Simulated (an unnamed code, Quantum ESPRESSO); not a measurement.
**LaSc (Pm-3m): what goes wrong in a phonon run**

Wanted: the program's answer to mistakes in the inputs for LaSc (Pm-3m).

Method: DFT PBE, scalar-relativistic, plane waves, SG15 norm-conserving pseudopotentials, in Quantum ESPRESSO 7.5.

Most raw output is cut from this account.

The structure was built from a prototype and need not be the compound's stable phase.

### 1. The starting structure

It takes space group Pm-3m (No. 221, cubic). Conventional cell: a = 3.952 Å, b = 3.952 Å, c = 3.952 Å, α = 90.00°, β = 90.00°, γ = 90.00°. Nearest to La lie 8 Sc at 3.42 Å. Sc has 8 La at 3.42 Å nearest. Farther neighbours are not listed.

### 2. Ground state

Perturbation theory inherits every error of the wavefunctions, so the threshold is set near the limit of the arithmetic. Occupations are smeared.

The input, scf.in:

```
 &control
    calculation='scf',
    prefix='x',
    outdir='./tmp',
    pseudo_dir='./pseudo',
    tprnfor=.true.,
    tstress=.true.,
 /
 &system
    ibrav=1,
    celldm(1)=7.46836612,
    nat=2,
    ntyp=2,
    ecutwfc=60.0,
    occupations='smearing',
    smearing='mv',
    degauss=0.02,
 /
 &electrons
    conv_thr=1.0d-12,
    mixing_beta=0.7,
    electron_maxstep=100,
 /
ATOMIC_SPECIES
 La    138.9055  La.upf
 Sc     44.9559  Sc.upf
ATOMIC_POSITIONS crystal
 La     0.000000000   0.000000000   0.000000000
 Sc     0.500000000   0.500000000   0.500000000
K_POINTS automatic
 8 8 8 0 0 0
```

Launch:

```bash
$ OMP_NUM_THREADS=1 mpirun -n 4 pw.x -nk 4 -in scf.in > scf.out
```

Elapsed: 19 s, on 4 MPI ranks of Arm Neoverse V2, shared host.

Numbers from this step:

```yaml
volume_per_atom: 30.86 Å³
pressure: 0.001 GPa
gap_on_the_k_mesh: 0 eV
```

The cell stands at 0.001 GPa, close enough for phonons.

### 3. Linear response on the mesh

Linear response treats each wavevector in the unit cell, with no supercell; the 2×2×2 mesh fixes the range of the force constants to be had.

The input, ph.in:

```
phonons
 &inputph
    prefix='x',
    outdir='./tmp',
    fildyn='x.dyn',
    tr2_ph=1.0d-18,
    alpha_mix(1)=0.4,
    nmix_ph=8,
    ldisp=.true.,
    nq1=2,
    nq2=2,
    nq3=2,
 /
```

Launch:

```bash
$ OMP_NUM_THREADS=1 mpirun -n 4 ph.x -nk 4 -in ph.in > ph.out
```

The job ended after 14 min (4 MPI ranks; 56 min of CPU time).

Numbers from this step:

```
largest acoustic frequency at the zone centre before the sum rule  : 6.86 cm⁻¹
highest optical zone-centre mode (no LO-TO term)                   : 165.6 cm⁻¹
lowest optical zone-centre mode                                    : 165.6 cm⁻¹
lowest mode on the q mesh (acoustic ones at the zone centre apart) : 28.92 cm⁻¹
```

Frequencies (cm⁻¹) at each irreducible wavevector; negative means imaginary. Frequencies by wavevector:

```csv
q (fractions),star,mode 1,mode 2,mode 3,mode 4,mode 5,mode 6
0 0 0,1,6.86,6.86,6.86,165.6,165.6,165.6
0 0 -0.5,3,68.98,68.98,91.82,126.5,155.5,155.5
0 -0.5 -0.5,3,28.92,28.92,33.15,153.1,153.1,169.3
-0.5 -0.5 -0.5,1,79.6,79.6,79.6,123.6,123.6,123.6
```

The acoustic modes at Γ come out as far as 6.9 cm⁻¹ from zero, where they should vanish, a small numerical error.

### 4. Self-consistent run for the response: linear response under a meta-GGA

scf.in, as its differences from that of step 2:

```diff
@@ -14,2 +14,3 @@
     ecutwfc=60.0,
+    input_dft='tpss',
     occupations='smearing',
@@ -19,5 +20,5 @@
  &electrons
-    conv_thr=1.0d-12,
+    conv_thr=1.0d-10,
     mixing_beta=0.7,
-    electron_maxstep=100,
+    electron_maxstep=60,
  /
```

Launch:

```bash
$ OMP_NUM_THREADS=1 mpirun -n 4 pw.x -nk 4 -in scf.in > scf.out
```

Wall time 56 s (4 MPI ranks); 3.8 min of CPU time.

The program raised no error, yet the settings are not those of a careful run.

The fault: linear response under a meta-GGA; the pressure is -0.2370 GPa against 0.001 GPa in the sound run.

ph.x has no meta-GGA kernel; displaced cells are the way.

### 5. Linear response at Γ: linear response under a meta-GGA

The response is run on the faulty ground state of the step before.

The input, ph.in:

```
phonons
 &inputph
    prefix='x',
    outdir='./tmp',
    fildyn='b.dyn',
    tr2_ph=1.0d-18,
    alpha_mix(1)=0.4,
    nmix_ph=8,
    niter_ph=50,
 /
0.000000000000 0.000000000000 0.000000000000
```

Launch:

```bash
$ OMP_NUM_THREADS=1 mpirun -n 4 ph.x -nk 4 -in ph.in > ph.out
```

Wall time 0.65 s (4 MPI ranks).

The program refused the input: “Error in routine phq_readin (1)”.

The fault: linear response under a meta-GGA.

ph.x has no meta-GGA kernel; displaced cells are the way.

### 6. Outcome

```json
{
 "Linear response under a meta-GGA (pw.x)": "ran to the end; the pressure is -0.2370 GPa against 0.001 GPa in the sound run",
 "Linear response under a meta-GGA (ph.x)": "refused: Error in routine phq_readin (1)"
}
```

What this shows: An error message ends the chain for linear response under a meta-GGA.

[Host names and launcher messages were left out of these logs when they were recorded.]

[Logs are printed without paths, hosts, clocks, repeated set-up lines and the standing remarks that a program may print on its own settings, such as how far it seeks lower states.]

[Hosts, paths, dates, database ids (printed as entryN), source tags and the programs' standing remarks are cut or masked in the printed files.]
